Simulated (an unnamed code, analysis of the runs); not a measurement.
# Scatterers in a Rh-Si chain started as a zigzag, part 3 of 3

Wanted: T(E), conductance and thermopower of the chain with each of a few defects.

unnamed code; DFT PBE, plane waves, PAW; relaxation of a chain's period (the session's first sound run).

So far, channels at the energy nearest the Fermi level, one spin: step 3 (bands of the perfect wire) 2.

## (5) The open system

This step: DFT PBE, plane waves, PAW; transmission of a junction in a chain (unnamed code).

The cell is now read as a scatterer between two semi-infinite leads, named by two sites one period apart. The scattering states in its self-consistent potential are matched to the leads' states at each energy. One point across is taken, as for a wire in vacuum.

The input, input.yaml:

```yaml
crystal:
  lattice:
    - [9.0, 0.0, 0.0]
    - [0.0, 7.5, 0.0]
    - [0.0, 0.0, 18.3981672005]
  atoms:
    - { symbol: Rh, position: [0.399251815, 0.5, 1.0e-10] }
    - { symbol: Si, position: [0.600748185, 0.5, 0.0714285711] }
    - { symbol: Rh, position: [0.399251815, 0.5, 0.1428571431] }
    - { symbol: Si, position: [0.600748185, 0.5, 0.2142857141] }
    - { symbol: Rh, position: [0.399251815, 0.5, 0.2857142861] }
    - { symbol: Si, position: [0.600748185, 0.5, 0.3571428571] }
    - { symbol: O, position: [0.484570576, 0.5, 0.4305444199] }
    - { symbol: Si, position: [0.6023352476, 0.5, 0.504041999] }
    - { symbol: Rh, position: [0.399251815, 0.5, 0.5714285711] }
    - { symbol: Si, position: [0.600748185, 0.5, 0.6428571431] }
    - { symbol: Rh, position: [0.399251815, 0.5, 0.7142857141] }
    - { symbol: Si, position: [0.600748185, 0.5, 0.7857142861] }
    - { symbol: Rh, position: [0.399251815, 0.5, 0.8571428571] }
    - { symbol: Si, position: [0.600748185, 0.5, 0.9285714286] }
kpoints:
  mp_grid: { grid: [1, 1, 7] }
scf:
  occupations: { method: fermi_dirac, width: 0.05 }
hamiltonian:
  xc: pbe
output:
  transmission:
    e_range: [-2, 2]
    de: 0.035
    kmesh: [1, 1]
    reduced_basis: true
    leads: [[12, 0]]
  dos: { projected: true, e_range: [-4, 3] }
  write_potential: true
  write_density: true
  volumetric_format: npy
```

The run is started by

```console
$ dft run input.yaml --threads 4 --pin off --max-ram 8192MiB --backend cpu --events-out ev --progress --plain --runs-dir out
```

Numbers of over 12 decimals in the logs are rounded to 6 here.

The program printed:

```text
[...]
Crystal: 14 atoms, lattice volume = 1241.876 Å³
Basis set: ecut = 420 eV, 24283 PW (Γ)
Bands: 82, of which v1, the nominal top of the filled ones, is band 68 counted from 1 (67 counted from 0)
Symmetry: 2 space group operations
[...]
k-points: 4 of 7 (time reversal used)
[...]
SCF iter   1: F=—  HF=-43418.419806 eV  |F-HF|=—  |Δ(HF+E_count)|=         —  Δρ=7.45e-3  dr2=4.36e-1  ethr=1.77e-3  ⟨swp⟩=7.8  Hψ=1389  notcnv=0  defer=1
[...]
SCF iter  13: F=-43418.374543 eV  HF=-43418.374543 eV  |F-HF|=6.79e-8  |Δ(HF+E_count)|=   1.40e-8  Δρ=1.66e-6  dr2=8.59e-8  ethr=7.35e-11  ⟨swp⟩=10.8  Hψ=783  notcnv=0
SCF 1 converged in 13 iterations: F = -43418.374543 eV  dr2 = 8.59e-8
[...]
transmission: 24 of 144 steps passed
transmission: 48 of 144 steps passed
[...]
transmission: 144 of 144 steps passed
WARN: The output density's exchange-correlation potential varies sharply where the density is thin. Do not read a vacuum level from v_tot or v_xc, or from such a field of the output density. On a cell that repeats whose density bears no net charge and no dipole along the vacuum's axis use v_es (v_loc + v_h of the components); under efield.dipole_correction with no amplitude use v_es + v_field, which holds any externa [...]
SCF converged after 13 iterations
Free energy (F): -43418.374543 eV
[...]
Internal energy: -43418.264225 eV  (E = F + TS)
E sigma→0 (E₀):  -43418.319384 eV
Entropy (-TS):   -0.110318 eV (-7.880 meV/atom)
Fermi energy:    -1.400944 eV
[...]
--- Band table (eV) ---
  k-point 0: bands = [... 64 lower, -1.9055, -1.7781, -1.6250, -1.4935, -1.2586, -1.0501, -0.7413, -0.7344, ... 10 higher]
  k-point 1: bands = [... 64 lower, -1.9015, -1.7676, -1.6286, -1.4806, -1.2896, -1.0571, -0.7412, -0.6854, ... 10 higher]
  k-point 2: bands = [... 64 lower, -1.8751, -1.7518, -1.6306, -1.4522, -1.3520, -1.0737, -0.7410, -0.5844, ... 10 higher]
  k-point 3: bands = [... 64 lower, -1.8499, -1.7518, -1.6208, -1.4297, -1.4008, -1.0880, -0.7408, -0.5279, ... 10 higher]
--- Transmission ---
  basis      : 595 plane waves across, 24 finite elements along
  points     : 1, standing for a mesh of 1 x 1
[...]
crystal 0  : Si1Rh1, at the sites [12, 0], period 2.6283 Å, over 15.77 Å; its Hamiltonian steps by up to 123.1 meV: too much for a lead, lay more layers or, if its atoms are ordered, name the step of that order
[...]
filled         : 39.4 meV over the level at which it is neutral
    channels       : 2.000000e0 a spin
[...]
junction   : crystal 0 to crystal 0, 0.66 to 16.43 Å
    transmission   : 2.262967e-1 a spin
    error estimate : 3.665896e-5 a spin from the reduction of the transverse basis, at the most 1.031326e-3 at 1.290000 eV
    conductance    : 2.6223e13 S/m² at 300 K (2.6058e13 on every other energy)
    error estimate : 0.6 % from the energy spacing and 0.0 % from band edges of the leads and from resonances (wavevectors taken as independent; lower de), 0.0 % from the reduction of the transverse basis, 37.8 % from the steps of its leads' Hamiltonians or their offsets (lay more layers), 7.4 % from the distance to neutral
    resistance     : 3.3769e-2 Ω µm² beyond half of each lead's own
```

It took 87 s on 4 threads of Arm Neoverse V2, shared host; peak memory 2 GiB.

Numbers from this step:

| Item | Value |
| --- | --- |
| energy at zero smearing | -43418.3194 eV |
| transmission at the energy nearest the Fermi level, one spin | 0.2263 |
| step of the lead's Hamiltonian | 123.1 meV |
| conductance of the junction | 0.2285 G₀ |

Table of transmission, one spin by energy, zero at the Fermi level:

energy (eV), transmission, one spin and a bar:
```
   -2.000       0.90 ##################
   -1.895       0.25 ####
   -1.790       0.52 ##########
   -1.685       0.99 ####################
   -1.615       1.15 ########################
   -1.510       1.12 #######################
   -1.405       1.06 ######################
   -1.300       0.41 #######
   -1.195       0.79 ################
   -1.125       1.07 ######################
   -1.090       0.90 ##################
   -0.985       0.34 ######
   -0.915       0.21 ###
   -0.810       0.14 #
   -0.705       0.13 #
   -0.600       0.15 #
   -0.495       0.17 ##
   -0.390       0.39 #######
   -0.285       0.16 ##
   -0.215       1.01 #####################
   -0.110       0.29 ####
   -0.005       0.23 ###
    0.100       0.20 ##
    0.205       0.20 ##
    0.310       0.20 ##
    0.415       0.20 ##
    0.485       0.21 ###
    0.590       0.24 ###
    0.695       0.33 #####
    0.800       0.58 ###########
    0.870       0.99 ####################
    0.905       0.52 ##########
    1.010       1.06 ######################
    1.045       1.08 ######################
    1.115       1.05 ######################
    1.185       0.09 
    1.290       0.62 ############
    1.395       1.35 #############################
    1.500       1.36 #############################
    1.605       1.38 #############################
    1.710       1.39 #############################
    1.815       1.41 ##############################
    1.885       1.42 ##############################
```

The open channels of the lead, one spin by energy, zero at the Fermi level:

energy (eV), open channels of the lead, one spin and a bar from the least value:
```
   -2.000       2.00 ########
   -1.895       3.00 ###############
   -1.790       3.00 ###############
   -1.685       3.00 ###############
   -1.615       3.00 ###############
   -1.510       5.00 ##############################
   -1.405       5.00 ##############################
   -1.300       3.00 ###############
   -1.195       3.00 ###############
   -1.090       3.00 ###############
   -0.985       3.00 ###############
   -0.915       3.00 ###############
   -0.810       3.00 ###############
   -0.705       3.00 ###############
   -0.600       3.00 ###############
   -0.495       3.00 ###############
   -0.390       2.00 ########
   -0.285       2.00 ########
   -0.215       2.00 ########
   -0.110       2.00 ########
   -0.005       2.00 ########
    0.100       2.00 ########
    0.205       2.00 ########
    0.310       2.00 ########
    0.415       2.00 ########
    0.485       2.00 ########
    0.590       2.00 ########
    0.695       2.00 ########
    0.800       2.00 ########
    0.905       3.00 ###############
    1.010       3.00 ###############
    1.115       3.00 ###############
    1.185       1.00 
    1.290       4.00 ######################
    1.395       4.00 ######################
    1.500       4.00 ######################
    1.605       4.00 ######################
    1.710       4.00 ######################
    1.815       4.00 ######################
    1.885       4.00 ######################
```

Projected DOS an atom over height of the atomic layer and energy from the Fermi level. Layers: Rh Si Rh Si Rh Si O Si Rh Si Rh Si Rh Si (hydrogen named only where alone); broadened by a Gaussian of 0.15 eV, since few k-points sample the long cell.

Ten even steps from '_' (0.01 states/eV) to '@' (5.16 states/eV), each cell a mean:
```
..--..__..::__....__..--....
............__....__......::
....::....::__::....::....::
............__............__
....__..__________..__......
::....__..______........::__
--__==__::______::__==__--__
::__++..++______==..++__::__
::__==..==______==..--__::__
==__--__--______==..--__==__
%%..**..++..__..++..**..%%..
@@::%%::**..__..++..%%::@@..
++..**..##..__..**..**..++..
--..--__##::..::%%__==..--..
::__..__++......**__..__::__
::__--..==______==..--__::__
++..++::++______++::++..++..
==..::__::______::__::..==..
____________________________
____________________________
::..::__..______..__::..::__
____..______________..______
```
Columns: height of the atomic layer (Å) from 1.8e-9 to 17.1; rows upwards: energy from the Fermi level (eV) from -3.98 to 1.47.

By hand: the program gives 2.6223 × 10^13 S/m² over the cell's cross-section of 67.50 Å² = 6.750 × 10^-19 m², so one cell conducts 1.770 × 10^-5 S. Divided by G0 = 2e²/h = 7.748 × 10^-5 S this is 0.228 G0, a resistance of 56.5 kΩ.

The conductance is 0.228 G₀, with 2 channels a spin open in the lead. The lead's Hamiltonian steps by 123.1 meV, which the program calls too much for a lead. The largest term of the program's error estimate is 38 %.

## (6) Conductance and thermopower from T(E)

This step: Landauer integrals over the computed T(E), interpolated linearly between its energies (analysis of the runs above).

Conductance and thermopower are moments of T(E) over the thermal window; sliding the window along E stands for a gate that leaves T(E) rigid.

Numbers from this step:

* conductance at 300 K, interpolated from T(E): 0.2287 G₀
* thermopower at 300 K: 13.09 μV/K
* Lorenz number over L0: 1.065

T(E) held rigid; rough near sharp steps of T(E). Conductance at 300 K against shift of the leads' level:

shift of the leads' level (eV), conductance at 300 K (G₀) and a bar from the least value:
```
     -1.6       1.12 ########################
     -1.4       0.97 ####################
     -1.2       0.76 ###############
     -1.0       0.44 #######
     -0.8       0.14 
     -0.6       0.15 
     -0.4       0.33 #####
     -0.2       0.60 ###########
      0.0       0.23 ##
      0.2       0.19 #
      0.4       0.20 #
      0.6       0.25 ###
      0.8       0.61 ###########
      1.0       1.01 #####################
      1.2       0.33 #####
      1.4       1.32 #############################
      1.6       1.38 ##############################
```

T(E) held rigid; rough near sharp steps of T(E). Table of thermopower at 300 K by shift of the leads' level:

```
shift of the leads' level (eV)  thermopower at 300 K (μV/K)
                         -1.65                        -15.2
                         -1.55                        0.607
                         -1.40                         23.1
                         -1.30                         22.3
                         -1.20                        -30.3
                         -1.10                         24.5
                         -0.95                         58.1
                         -0.85                         28.4
                         -0.75                         4.86
                         -0.65                        -7.19
                         -0.50                        -21.4
                         -0.40                        -47.8
                         -0.30                        -16.5
                         -0.15                         49.0
                         -0.05                         23.8
                          0.05                         12.5
                          0.15                         1.81
                          0.30                       -0.257
                          0.40                        -2.36
                          0.50                        -8.72
                          0.65                        -25.3
                          0.75                        -39.9
                          0.85                        -18.3
                          0.95                        -19.6
                          1.10                         26.2
                          1.20                         69.9
                          1.30                        -79.4
                          1.40                        -8.60
                          1.55                       -0.691
                          1.65                       -0.671
```

The two levels move by half the bias each and T(E) is held rigid. The current from the zero-bias T(E) by bias:

```
bias (V)  current from the zero-bias T(E) (μA)
   0.000                                     0
   0.100                                  1.78
   0.200                                  3.65
   0.300                                  5.79
   0.400                                  8.55
   0.500                                  11.5
   0.600                                  13.8
   0.700                                  16.0
   0.800                                  18.2
   0.900                                  20.0
   1.000                                  21.6
   1.100                                  23.1
   1.200                                  24.6
   1.300                                  26.2
   1.400                                  28.0
   1.500                                  30.1
   1.600                                  32.7
   1.700                                  35.9
   1.800                                  39.7
   1.900                                  43.9
   2.000                                  49.0
```

By hand, Mott's formula: S = −(π²k²T/3e) d ln T/dE, and π²k²T/3e = 7.33 μV/K × eV at 300 K. The computed T is 0.254 at -0.075 eV and 0.214 at +0.065 eV, so d ln T/dE ≈ -1.23 per eV and S ≈ 9.01 μV/K, against 13.1 from the integrals. The two differ since ln T is not straight over the thermal window.

The thermopower is 13.1 μV/K. The Lorenz ratio is 1.06, where the Wiedemann-Franz law gives 1. Moving the level by up to 0.1 eV either way gives 13 to 43 μV/K.

## (7) Outcome

```yaml
conductance_of_the_perfect_wire: 2.00 G₀
conductance_one_rh_replaced_by_o: 0.228 G₀
thermopower_one_rh_replaced_by_o: 13.1 μV/K
```

In words: Summed over the computed window, 22 % of the lead's open channels pass the defect; the conductance at 300 K is 0.228 G₀. With one Rh replaced by O, 11 % of the conductance of that run's own lead (2.00 G₀) is left, so it blocks most of the current. Transport is coherent and elastic here: the atoms are frozen, so scattering by vibrations plays no part. The free region is short: held atoms still bear up to 0.6 eV/Å after a relaxation, and in that cell it isn't centred on the defect. In 1 run the program finds the step of the lead's Hamiltonian too large, so longer leads may change the transmission. One term of the program's error estimate for a conductance, of a junction or of the perfect wire, reaches 38 % in this session. A junction with open d shells ran without spin, and none was tried there; atoms at the junction may want a moment.

[Logs are printed without paths, hosts, clocks, repeated set-up lines and the standing remarks that a program may print on its own settings, such as how far it seeks lower states.]

[Hosts, paths, dates, database ids (printed as entryN), source tags and the programs' standing remarks are cut or masked in the printed files.]
